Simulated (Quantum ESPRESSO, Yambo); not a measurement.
# Quasiparticle gap of TeWS (2H monolayer (Janus)) in Yambo, part 2 of 3

Aim: the G0W0 gap of TeWS (2H monolayer (Janus)) on PBE with spin-orbit coupling, step by step.

Quantum ESPRESSO 7.5 and Yambo 5.3.0; PBE and many-body steps on it, plane waves. Known limits of the many-body steps: not at the basis limit.

So far. Step 2 (Ground state): The gap is indirect, with the least direct gap 0.13 eV higher. Step 3 (Bands along the symmetry lines): The gap is 1.152 eV, as in the run before at this level.

### 4. Empty states on the mesh, 6×6×1 mesh, 146 bands

Level of this step: DFT, PBE with spin-orbit coupling, plane waves, norm-conserving pseudopotentials (Quantum ESPRESSO).

The sums over transitions need many empty states on a uniform mesh; this step solves for them.

Input file pw.in:

```
&control
  calculation = 'nscf'
  prefix = 'x'
  outdir = 'o'
  pseudo_dir = 'pseudo'
/
&system
  ibrav = 0
  nat = 3
  ntyp = 3
  ecutwfc = 88.0
  nbnd = 146
  force_symmorphic = .true.
  noncolin = .true.
  lspinorb = .true.
/
&electrons
  conv_thr = 1e-9
  electron_maxstep = 80
  diago_full_acc = .true.
  diago_thr_init = 5e-6
/
ATOMIC_SPECIES
  W 183.84 W.upf
  S 32.06 S.upf
  Te 127.6 Te.upf
CELL_PARAMETERS angstrom
  3.3682708720 -0.0000000000 0.0000000000
  -1.6841354360 2.9170081420 0.0000000000
  0.0000000000 0.0000000000 16.0000000000
ATOMIC_POSITIONS crystal
  W 0.3333333333 0.6666666667 0.5091082976
  S 0.6666666667 0.3333333333 0.6015853731
  Te 0.6666666667 0.3333333333 0.3893063293
K_POINTS automatic
  6 6 1 0 0 0
```

Started as:

```console
$ OMP_NUM_THREADS=1 mpirun -n 4 pw.x -nk 4 -in pw.in > pw.out
```

Log:

```text
[banner, memory and clock lines left out]
Program PWSCF v.7.5 starts

     Atomic positions and unit cell read from directory:
     o/x.save/

     Message from routine setup:
     using ibrav=0 with symmetry is DISCOURAGED, use correct ibrav instead

     G-vector sticks info

     bravais-lattice index     =            0
     lattice parameter (alat)  =       6.3651  a.u.
     unit-cell volume          =    1060.8677 (a.u.)^3
     number of atoms/cell      =            3
     number of atomic types    =            3
     number of electrons       =        44.00
     number of Kohn-Sham states=          146
     kinetic-energy cutoff     =      88.0000  Ry
     charge density cutoff     =     352.0000  Ry
     Exchange-correlation= PBE
                           (   1   4   3   4   0   0   0)
     Non magnetic calculation with spin-orbit

     celldm(1)=   6.365109  celldm(2)=   0.000000  celldm(3)=   0.000000
     celldm(4)=   0.000000  celldm(5)=   0.000000  celldm(6)=   0.000000

     crystal axes: (cart. coord. in units of alat)
               a(1) = (   1.000000  -0.000000   0.000000 )
               a(2) = (  -0.500000   0.866025   0.000000 )
               a(3) = (   0.000000   0.000000   4.750212 )

     reciprocal axes: (cart. coord. in units 2 pi/alat)
               b(1) = (  1.000000  0.577350 -0.000000 )
               b(2) = (  0.000000  1.154701 -0.000000 )
               b(3) = ( -0.000000 -0.000000  0.210517 )
     Pseudo is Norm-conserving + core correction, Zval = 14.0
     Generated using ONCVPSP code by D. R. Hamann
     Using radial grid of 1396 points, 14 beta functions with:
     Pseudo is Norm-conserving + core correction, Zval =  6.0
     Generated using ONCVPSP code by D. R. Hamann
     Using radial grid of 1146 points, 10 beta functions with:
     Pseudo is Norm-conserving + core correction, Zval = 24.0
     Generated using ONCVPSP code by D. R. Hamann
     Using radial grid of 1324 points, 10 beta functions with:
     W                14.00   183.84000     W ( 1.00)
     S                 6.00    32.06000     S ( 1.00)
     Te               24.00   127.60000     Te( 1.00)

      6 Sym. Ops. (no inversion) found

   Cartesian axes

     site n.     atom                  positions (alat units)
         1        W      tau(   1) = (  -0.0000000   0.5773503   2.4183722  )
         2        S      tau(   2) = (   0.5000000   0.2886751   2.8576579  )
         3        Te     tau(   3) = (   0.5000000   0.2886751   1.8492875  )

     number of k points=     7
                       cart. coord. in units 2pi/alat
        k(    1) = (   0.0000000   0.0000000   0.0000000), wk =   0.0277778
        k(    2) = (   0.0000000   0.1924501   0.0000000), wk =   0.1666667
        k(    3) = (   0.0000000   0.3849002   0.0000000), wk =   0.1666667
        k(    4) = (   0.0000000  -0.5773503   0.0000000), wk =   0.0833333
        k(    5) = (   0.1666667   0.2886751   0.0000000), wk =   0.1666667
        k(    6) = (   0.1666667   0.4811252   0.0000000), wk =   0.3333333
        k(    7) = (   0.3333333   0.5773503   0.0000000), wk =   0.0555556

     Dense  grid:   118015 G-vectors     FFT dimensions: (  40,  40, 192)

     The potential is recalculated from file :
     o/x.save/charge-density

     Starting wfcs are   54 randomized atomic wfcs +   92 random wfcs

     Band Structure Calculation

     End of band structure calculation

          k = 0.0000 0.0000 0.0000 ( 14851 PWs)   bands (ev):

  -157.0015-157.0015-113.8208-113.8208-104.1361-104.1361-104.0928-104.0928
   -71.5651 -71.5651 -42.9608 -42.9608 -35.3345 -35.3345 -35.2775 -35.2775
   -33.8871 -33.8871 -33.8434 -33.8434 -33.8180 -33.8180 -33.2092 -33.2092
   -33.1027 -33.1027 -11.7204 -11.7204 -10.3539 -10.3539  -3.6796  -3.6796
[...]
[... 7 further rows ...]
[...]
27.2273  27.2274

          k = 0.0000 0.1925 0.0000 ( 14839 PWs)   bands (ev):

  -157.0015-157.0015-113.8209-113.8209-104.1362-104.1362-104.0928-104.0928
[...]
[... 7 further rows ...]
[...]
28.1996  28.2158

          k = 0.0000 0.3849 0.0000 ( 14802 PWs)   bands (ev):

  -157.0014-157.0014-113.8209-113.8209-104.1364-104.1364-104.0929-104.0929
[...]
13.7030  13.7807  14.7634  14.8269  15.1303  15.1472  15.5325  15.5953
     [... 7 further rows ...]
    27.0209  27.0320  27.3184  27.3671  27.6092  27.6465  27.8722  27.9025
    28.6283  28.6398

          k = 0.0000-0.5774 0.0000 ( 14706 PWs)   bands (ev):

     [... further k-points ...]

     highest occupied, lowest unoccupied level (ev):     2.4438    3.5953

     XML data file, pseudopotentials, collected wavefunctions
```

Wall time 94 s (4 MPI ranks of Arm Neoverse V2, shared host); peak memory 1.9 GiB; 6.3 min of CPU time.

Numbers from this step:

```yaml
gap: 1.152 eV
k_of_the_valence_top: 0, 0, 0
k_of_the_conduction_bottom: 0.3333, 0.3333, 0
least_direct_gap: 1.284 eV
k_points_computed: 7
lowest_point_of_the_top_converged_band_above_the_valence_top: 24.78 eV
```

On this mesh the gap is 1.152 eV.

### 5. Conversion and set-up

This step: Yambo 5.3.0; conversion and set-up on PBE with spin-orbit coupling, plane waves, norm-conserving pseudopotentials.

The states are converted to the many-body program's format and the q mesh is built.

Started as:

```console
$ (cd o/x.save; p2y > p2y.log; mv SAVE ../..); yambo > setup.log
```

Log:

```text
 Yambo, version 5.3.0

 [02] CORE Variables Setup
 =========================

  [02.01] Unit cells
  ==================

  Cell kind             :  HCP
  Atoms in the cell     :  W  S  Te
  number of W  atoms    :  1
  number of S  atoms    :  1
  number of Te atoms    :  1

  List of atomic masses
  Mass of W     :  183.8400
  Mass of S     :  32.06000
  Mass of Te    :  127.6000

  List of atomic coordinates    : [cc]
  W1       : -0.31826E-09   3.6749       15.393      order 1
  S1       :   3.18255   1.83745  18.18931  order 2
  Te1       :   3.18255   1.83745  11.77092  order 3

  Alat factors          :   6.36511   5.51235  30.23562 [a.u.]
  Direct lattice volume :   1060.87    [a.u.]
  Direct lattice vectors:  A[ 1 ]  A[ 2 ]  A[ 3 ]
   A[ 1 ]:  1.000000 -0.000000  0.000000  [iru]
   6.365109 -0.000000  0.000000  [cc]
   A[ 2 ]: -0.500000  1.000000  0.000000  [iru]
  -3.182555  5.512346  0.000000  [cc]
   A[ 3 ]:  0.000000  0.000000  1.000000  [iru]
    0.00000   0.00000  30.23562  [cc]

  Recip. lattice volume :  0.233818 [a.u.]
  Recip. lattice vectors:  B[ 1 ]  B[ 2 ]  B[ 3 ]
   B[ 1 ]:  1.000000  0.500000  0.000000  [iku]
   0.987129  0.569919 -0.000000  [cc]
   B[ 2 ]:  0.000000  1.000000  0.000000  [iku]
   0.000000  1.139839 -0.000000  [cc]
   B[ 3 ]:  0.000000  0.000000  1.000000  [iku]
  -0.000000 -0.000000  0.207807  [cc]

  [02.02] Symmetries
  ==================

  Inversion symmetry    : yes
  Spatial inversion     : no
  Inversion index       :   7
  K-space Time-reversal : yes
  Magnetic symmetries   : no
  Time-reversal derived K-space symmetries:   7  12
  Group table correct   : yes
  Symmetries units      :  [cc]

   [S  1]:   1.0000       0.0000       0.0000      0.47484E-16   1.0000       0.0000       0.0000       0.0000       1.0000
   [S  2]: -0.500000  0.866025  0.000000 -0.866025 -0.500000  0.000000  0.000000  0.000000  1.000000
   [S  3]: -0.500000 -0.866025  0.000000  0.866025 -0.500000  0.000000  0.000000  0.000000  1.000000
   [S  4]:  -1.0000       0.0000       0.0000     -0.69198E-15   1.0000       0.0000       0.0000       0.0000       1.0000
   [S  5]:  0.500000  0.866025  0.000000  0.866025 -0.500000  0.000000  0.000000  0.000000  1.000000
   [S  6]:  0.500000 -0.866025  0.000000 -0.866025 -0.500000  0.000000  0.000000  0.000000  1.000000
   [S* 7]:  -1.0000      -0.0000      -0.0000     -0.47484E-16  -1.0000      -0.0000      -0.0000      -0.0000      -1.0000
   [S* 8]:  0.500000 -0.866025 -0.000000  0.866025  0.500000 -0.000000 -0.000000 -0.000000 -1.000000
   [S* 9]:  0.500000  0.866025 -0.000000 -0.866025  0.500000 -0.000000 -0.000000 -0.000000 -1.000000
   [S*10]:   1.0000      -0.0000      -0.0000      0.69198E-15  -1.0000      -0.0000      -0.0000      -0.0000      -1.0000
   [S*11]: -0.500000 -0.866025 -0.000000 -0.866025  0.500000 -0.000000 -0.000000 -0.000000 -1.000000
[...]
K/Q-points units:
  rlu = crystal or reduced units; cc = cartesian coordinates; iku = interal k-units

  K [1]          [rlu]:  0.000000  0.000000  0.000000
         WF components:  14851
  K [2]          [rlu]:  0.000000  0.166667  0.000000
         WF components:  14839
  K [3]          [rlu]:  0.000000  0.333333  0.000000
         WF components:  14802
  K [4]          [rlu]:  0.000000 -0.500000  0.000000
         WF components:  14706
  K [5]          [rlu]:  0.166667  0.166667  0.000000
         WF components:  14799
  K [6]          [rlu]:  0.166667  0.333333  0.000000
         WF components:  14771
  K [7]          [rlu]:  0.333333  0.333333  0.000000
         WF components:  14778

  [02.05] Energies & Occupations
  ==============================

  [X] === General ===
  [X] Electronic Temperature                        :  0.000000  0.000000 [eV K]
  [X] Bosonic    Temperature                        :  0.000000  0.000000 [eV K]
  [X] Finite Temperature mode                       : no
  [X] El. density                                   :  0.27989E+24 [cm-3]
  [X] Fermi Level                                   :  2.443785 [eV]

  [X] === Gaps and Widths ===
  [X] Conduction Band Min                           :  1.151532 [eV]
  [X] Valence Band Max                              :  0.000000 [eV]
  [X] Filled Bands                                  :   44
  [X] Empty Bands                                   :   45  146
  [X] Direct Gap                                    :  1.284076 [eV]
  [X] Direct Gap localized at k                     :   7
  [X] Indirect Gap                                  :  1.151532 [eV]
  [X] Indirect Gap between kpts                     :   1   7
  [X] Last valence band width                       :  0.944628 [eV]
  [X] 1st conduction band width                     :  1.387342 [eV]

  E @ K [1]:  [eV]
  -159.4452 -159.4452 -116.2646 -116.2646 -106.5799 -106.5799 -106.5366 -106.5366
[...]
occ @ K [1]
[...]
E @ K [2]:  [eV]
[...]
occ @ K [2]
[...]
E @ K [3]:  [eV]
[...]
occ @ K [3]
[...]
E @ K [4]:  [eV]
[...]
occ @ K [4]
[...]
E @ K [5]:  [eV]
[...]
occ @ K [5]
[...]
E @ K [6]:  [eV]
[...]
occ @ K [6]
[...]
E @ K [7]:  [eV]
[...]
occ @ K [7]
[...]
0.000000  0.000000  0.000000  0.000000  0.000000  0.000000  0.000000  0.000000
   0.000000  0.000000  0.000000  0.000000  0.000000  0.000000  0.000000  0.000000

 [03] Transferred momenta grid and indexing
 ==========================================

 IBZ Q-points                                      :   7
 BZ  Q-points                                      :   36

 K/Q-points units:
 rlu = crystal or reduced units; cc = cartesian coordinates; iku = interal k-units

 Q [1]          [rlu]:  0.000000  0.000000  0.000000
 Q [2]          [rlu]:  0.91382E-17  0.16667       0.0000
 Q [3]          [rlu]:  0.18276E-16  0.33333       0.0000
 Q [4]          [rlu]: -0.27415E-16 -0.50000       0.0000
 Q [5]          [rlu]:  0.166667  0.166667  0.000000
 Q [6]          [rlu]:  0.166667  0.333333  0.000000
 Q [7]          [rlu]:  0.333333  0.333333  0.000000

  [03.01] X indexes
  =================

   [03.01.01] Sigma indexes
   ========================

 [06] Game Over & Game summary
```

Hardware: 1 MPI rank.

(Continued in part 3 of 3.)

[Paths, hosts, dates, memory and timing lines, banners, echoed tables and standing remarks are left out of the program output.]

[Logs are printed without paths, hosts, clocks, repeated set-up lines and the standing remarks that a program may print on its own settings, such as how far it seeks lower states.]

[Runs of the session that timed out or met a known fault of the program may be left out.]

[Hosts, paths, dates, database ids (printed as entryN), source tags and the programs' standing remarks are cut or masked in the printed files.]
